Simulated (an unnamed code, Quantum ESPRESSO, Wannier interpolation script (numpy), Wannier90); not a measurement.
# 1 ML V on Ir(111), fcc site, 1 substrate layers: Hall conductivities by two programs, part 2 of 2

The same cell of 1 ML V on Ir(111), fcc site, 1 substrate layers goes through two programs. Which numbers are robust?

unnamed code, and Quantum ESPRESSO with Wannier90; PBE, plane waves, spinors with spin–orbit coupling; Wannier interpolation.

So far. Step 4 (Sums over the zone): On the meshes from coarse to fine the spin Hall component z:xy at 100 K reads -0.446, -0.468 and -0.292 (hbar/e) e²/h. The last step changes it by about 60 %, so the sum is not converged. Step 5 (SCF on spinors, Quantum ESPRESSO): The run ends ferromagnetic; some typed moments changed sign, turned or fell under 0.15 μB.

### 7. Overlaps, projections and spin matrices

Level of this step: PBE plane-wave DFT on spinors with spin-orbit coupling, PseudoDojo norm-conserving fully relativistic potentials; Wannier functions (Quantum ESPRESSO).

Overlaps between neighbouring points give spreads and the position operator; the spin matrices serve the spin current.

pw2wan.in reads:

```
&inputpp
  outdir = './tmp', prefix = 'w', seedname = 'w'
  write_mmn = .true., write_amn = .true., write_spn = .true., spn_formatted = .true.
/
```

Started as:

```bash
> OMP_NUM_THREADS=1 mpirun -n 2 pw2wannier90.x -in pw2wan.in > pw2wannier90.out
```

The log of the run:

```text
[excerpt: banner, timings and solver notes left out]
[banner, memory and clock lines left out]
     Reading nscf_save data
     ./tmp/w.save/
     IMPORTANT: XC functional enforced from input :
     Exchange-correlation= PBE
                           (   1   4   3   4   0   0   0)
     Any further DFT definition will be discarded
     Please, verify this is what you really want
     Reading collected, re-writing distributed wavefunctions
      Spin CASE ( non-collinear )
  Wannier mode is: standalone
  -----------------
  *** Reading nnkp
  -----------------
[...]
0.000000    0.000000    2.583940  1  1  1    1.000000
[... cut ...]
  *** Compute  A projections
  Number of local k points =       36
  AMN calculated
  ---------------
  *** Compute  M
  ---------------
  Number of local k points =       36
  MMN calculated
  ------------------
  *** Compute  Spin
  ------------------
  Number of local k points =       36
  SPIN calculated
  *** Orbital terms are not computed
  *** SHC terms are not computed
  ----------------
  *** Write bands
  ----------------
  *** Plot info is not printed
  *** Parity info is not printed
  ------------
  *** Stop pp
  ------------
     Internal routines:
     Internal routines:
```

### 8. Subspace and localisation

Wannier90 first disentangles the subspace, then fixes the gauge.

w.win reads:

```
num_wann = 36
num_bands = 160
exclude_bands = 1-16
dis_win_max = 42.08
dis_froz_max = 5.43
dis_num_iter = 200
dis_conv_tol = 1e-7
dis_mix_ratio = 0.8
num_iter = 200
conv_tol = 1e-6
conv_window = 4
num_print_cycles = 50
guiding_centres = true
spinors = true
spn_formatted = true
write_u_matrices = true
begin projections
f=0.000000,0.000000,0.432256:s;p;d
f=0.666667,0.333333,0.567744:s;p;d
end projections
begin unit_cell_cart
ang
 2.70906800 0.00000000 0.00000000
 -1.35453400 2.34612100 0.00000000
 0.00000000 0.00000000 16.19412000
end unit_cell_cart
begin atoms_frac
Ir 0.00000000 0.00000000 0.43225600
V 0.66666700 0.33333300 0.56774400
end atoms_frac
mp_grid = 6 6 1
begin kpoints
 0.0000000000 0.0000000000 0.0000000000
 0.0000000000 0.1666666667 0.0000000000
 0.0000000000 0.3333333333 0.0000000000
 ... (the rest of the uniform mesh)
end kpoints
```

Started as:

```bash
> OMP_NUM_THREADS=1 mpirun -n 2 wannier90.x w > wannier90.out
```

The log of the run:

```text
[excerpt: banners, tables of k-points and intermediate centres left out]
                                    SYSTEM
                                    ------
                              Lattice Vectors (Ang)
                    a_1     2.709068   0.000000   0.000000
                    a_2    -1.354534   2.346121   0.000000
                    a_3     0.000000   0.000000  16.194120
                   Unit Cell Volume:     102.92661  (Ang^3)
                        Reciprocal-Space Vectors (Ang^-1)
                    b_1     2.319316   1.339058  -0.000000
[...]
 All done: wannier90 exiting
```

Wannier90's subspace iteration was stopped at its cap, which is common practice; the check of the interpolation is the first test of the model.

This step gave:

| Item | Value |
| --- | --- |
| gauge-invariant spread | 28.63 Å² |
| diagonal spread | 0.02374 Å² |
| off-diagonal spread | 4.921 Å² |
| total spread | 33.57 Å² |

Interpolated by postw90 (geninterp) along a path through the zone, the model misses the run's bands near the Fermi energy by 6.3 meV r.m.s. (51 meV at most).

### 9. Sums over the zone

The same sums are made on Wannier90's model.

A script takes Wannier90's subspace and gauge as they are, with no iterations of its own, and reads the exact spin matrices. Pairs of states closer than 0.02 eV are damped in the spin and orbital sums (the key broadening serves the optics alone). Meshes are rounded to multiples of the Wannier mesh, and the results are averaged over the point group, which imposes its zeros and equalities. The key l_leaves_out drops the listed p shells from the orbital operator. The cell holds 16.2 Å along the normal, vacuum included. Logs give S/cm of that cell; tables and results give the sheet's conductance, and components with a current or field along the normal have no meaning. The axis is that of the majority spin, which the programs print as a positive magnetization.

berry.in reads:

```
seed = w
model = wannier90
reduce_mesh = true
fermi_energy = 2.42881
temperature = 100
threads = 2
electrons = 14
moments = -0.000 -0.000 -0.084  -0.000 0.000 0.908
meshes = 54 54 1  114 114 1  168 168 1
outer_window = -5.99 42.08
frozen_window = -5.99 5.43
l_leaves_out = 2 5  # p shells of the metals
broadening = 0.2
plane = -0.5 -0.5 -0.0  1 0 0  0 1 0
plane_points = 61
node_window = 0.2
node_mesh = 14
```

Started as:

```bash
> python berry.py berry.in
```

The log of the run:

```text
Wannier interpolation of Berry-phase quantities

 bands 160, functions 36, k-points 36 (6 6 1), neighbours 8
 states in the outer window: 126 to 159; frozen: 20 to 26
 subspace: Omega_I = 28.6289 A^2 [...]; least singular value of the projections 1.02e-02; [...]; share on the trial orbitals 0.9331
 total spread 33.5733 A^2
   n      centre (A)                     spread (A^2)
   1    0.4713    0.3014    7.4980     1.1335
   2    0.4672    0.2981    7.5175     1.1399
   3    0.2619    0.4121    6.3960     1.1961
   4    0.2959    0.3915    6.4026     1.2041
   5   -0.4850    0.2887    7.4959     1.1334
   6   -0.4809    0.2815    7.5184     1.1387
[...]
sums are averaged over 6 operations of the point group (3 with time reversal)
 Fermi level of the model for 14 electrons at 100 K: 2.4456 eV (+17 meV from the typed one)
 model ready after 5 s

 anomalous Hall conductivity at the Fermi level (S/cm)
   mesh            T = 0: yz          zx          xy    |  T: yz          zx          xy       seconds   points summed
   54   54    1          0.0         0.0        78.4  |         0.0         0.0      -518.9       3.5      2916
  114  114    1          0.0         0.0      -170.0  |         0.0         0.0      -237.5       3.0      2520
  168  168    1          0.0         0.0         0.7  |         0.0         0.0       -45.9       6.2      5220
 mesh 54 54 1: spin Hall z:xy x:yz y:zx     -82.6      12.6      -1.5; orbital    1233.6    -246.7     290.2; Nernst   0.000   0.000   6.835
 mesh 114 114 1: spin Hall z:xy x:yz y:zx     -59.6      19.5     -26.7; orbital    1291.3    -249.4     169.9; Nernst   0.000   0.000   4.038
 mesh 168 168 1: spin Hall z:xy x:yz y:zx     -23.9      18.3     -31.8; orbital    1292.6    -248.2     194.8; Nernst   0.000   0.000   0.286
 largest part removed by the averaging on the shifted mesh 54 54 1 (noise of model and mesh): ahc 37, shc 222, ohc 140

 at the Fermi level, T = 100 K: states below 14.001, density of states 2.232 /eV a cell
 anomalous Nernst conductivity yz zx xy (A/(m K)):     0.000     0.000     0.286
 plasma energies xx yy zz (eV):    2.933    2.933    0.000
 spin moment of the model (muB):    0.000    0.000    1.201
 orbital moment about the atoms (muB):   0.0000   0.0000  -0.0397
 spin Hall conductivity ((hbar/e) S/cm); rows current, columns field
   x       183.1        0.0        0.0
             0.0     -183.1       18.3
             0.0       31.8        0.0
   y         0.0     -183.1      -18.3
          -183.1        0.0        0.0
           -31.8        0.0        0.0
   z         0.0      -23.9        0.0
            23.9        0.0        0.0
             0.0        0.0        0.0
 orbital (atom-centred) Hall conductivity ((hbar/e) S/cm); rows current, columns field
   x       200.7        0.0        0.0
             0.0     -200.7     -248.2
             0.0     -194.8        0.0
   y         0.0     -200.7      248.2
          -200.7        0.0        0.0
           194.8        0.0        0.0
   z         0.0     1292.6        0.0
         -1292.6        0.0        0.0
             0.0        0.0        0.0
 Berry curvature dipole D_ab:   0.0000  -0.1739   0.0000   0.1739   0.0000   0.0000   0.0000   0.0000   0.0000

[...]
curvature map on 61 x 61 points: largest |Omega| x y z (A^2)       57.8       66.1      485.9

 touching points of neighbouring bands within 0.2 eV: 0 found (1 s; the search isn't exhaustive)
    k (fractional)              lower band  E-EF (eV)  Chern number

 done after 21 s
```

The job ended after 21 s (2 threads; peak memory 0.59 GiB).

The model follows the run's bands within 1.5 eV of the Fermi energy to 6.3 meV r.m.s. and 51 meV at worst, inside the 50 and 400 meV that were set as limits.

On the meshes from coarse to fine the Hall conductance at 100 K reads -2.169, -0.993 and -0.192 e²/h. The last step changes it by about 417 %, so the sum is not converged.

On the meshes from coarse to fine the spin Hall component z:xy at 100 K reads -0.345, -0.249 and -0.100 (hbar/e) e²/h. The value is small, and the last step changes it by about 0.1.

### 10. The two chains compared

Potentials: norm-conserving in the unnamed code, norm-conserving in Quantum ESPRESSO (the same PseudoDojo files). Cutoffs 910 and 966 eV, self-consistent meshes 9×9×1 and 12×12×1, smearing 0.05 and 0.05 eV.

```
                                              quantity   unnamed  Quantum ESPRESSO
                          Hall conductivity, xy (e²/h)    -0.096            -0.192
                spin Hall conductivity ((hbar/e) e²/h)    -0.292              -0.1
miss along the path near the Fermi energy, r.m.s. (eV)  0.005249            0.0063
```

The runs together. Table of anomalous Hall conductivity by shift of the Fermi energy, zero at the neutral filling:

```
shift of the Fermi energy (eV)  unnamed (e²/h)  Quantum ESPRESSO (e²/h)
                         -1.50          -1.63                    -1.48
                         -1.40          -2.01                    -1.83
                         -1.30         -0.586                    -0.77
                         -1.20           1.88                     1.45
                         -1.10          0.761                     1.22
                         -1.00         -0.386                    -0.76
                         -0.90          0.983                    0.751
                         -0.80           0.67                    0.757
                         -0.65         -0.695                   -0.744
                         -0.55           1.10                     0.63
                         -0.45           3.67                     3.40
                         -0.35           1.74                     1.67
                         -0.25           1.05                     1.16
                         -0.15           1.57                     1.52
                         -0.05          0.534                    0.658
                          0.00         -0.096                   -0.192
                          0.05          0.195                    -1.41
                          0.15          0.003                   -0.003
                          0.25          0.056                    0.094
                          0.35          0.186                    0.066
                          0.45         -0.374                   -0.294
                          0.55         -0.776                   -0.903
                          0.65          -1.19                    -1.08
                          0.80         -0.414                   -0.871
                          0.90          -1.00                    -1.25
                          1.00          -1.25                    -1.24
                          1.10          -1.70                    -1.66
                          1.20          -2.87                    -2.53
                          1.30          -1.85                    -2.05
                          1.40          -2.14                    -2.29
                          1.50          -3.77                    -3.53
```

### 11. Results

| Item | Value |
| --- | --- |
| Hall conductivity, xy, the unnamed code | -0.096 e²/h |
| Hall conductivity, xy, Quantum ESPRESSO | -0.192 e²/h |
| spin Hall conductivity, the unnamed code | -0.292 (hbar/e) e²/h |
| spin Hall conductivity, Quantum ESPRESSO | -0.1 (hbar/e) e²/h |

What this shows: The Hall conductivities, -0.096 and -0.192, differ by 50 % of the larger, which lies inside the last mesh step of the sums (1.2), so no difference between the programs is shown. The spin Hall conductivities, -0.292 and -0.1, differ by 66 % of the larger, more than the last mesh step of either sum. The cause can lie in the models or in the self-consistent states themselves; these runs don't tell which. In doubt for the unnamed code: the Hall value (not converged in the mesh; on the coarsest mesh the averaging over the point group removed a part that isn't small against it) and the spin Hall value (not converged in the mesh; on the coarsest mesh the averaging over the point group removed a part that isn't small against it). A shift of the Fermi energy by ±0.1 eV moves the largest component of the unnamed-code model between -0.472 and 1.18 e²/h, so doping, disorder or another functional can change it much. In doubt for Quantum ESPRESSO: the Hall value (not converged in the mesh; on the coarsest mesh the averaging over the point group removed a part that isn't small against it) and the spin Hall value (not converged in the mesh; on the coarsest mesh the averaging over the point group removed a part that isn't small against it). Over the scan the two curves (xy) lie furthest apart at a shift of 0.05 eV (0.195 against -1.41), which is 43 % of the larger curve's peak; it is a single point of the scan and may be an artefact of the mesh. Both models are summed by one script on like meshes, so this tests the states and the Wannier functions, not the sum. The spin operators differ too: projected for the unnamed code, exact for Quantum ESPRESSO. The self-consistent runs give net moments of 1.19 and 1.16 μB a cell. In the results only the spin Hall component with the spin along the moments is given; where spin–orbit splittings are small, it also hangs on the damping of close pairs (0.02 eV here). Only the intrinsic part is computed; wherever there are carriers, scattering adds side-jump and skew parts of either sign. The typed pattern was not held in full, so the values belong to the state that it reached, which need be neither the lowest nor the measured one. The atoms were not relaxed.

[Logs and program files are shortened in this print: banners, set-up blocks, solver, clock and traceback lines can be left out without a mark of their own.]

[Logs are printed without paths, hosts, clocks, repeated set-up lines and the standing remarks that a program may print on its own settings, such as how far it seeks lower states.]

[Hosts, paths, dates, database ids (printed as entryN), source tags and the programs' standing remarks are cut or masked in the printed files.]

[Where a cell is said to come from a database of computed structures, the database is the Materials Project.]

[Lattice constants of own cells that a recipe calls measured were typed without a cited source.]

[This study's Quantum ESPRESSO runs used version 7.5.]
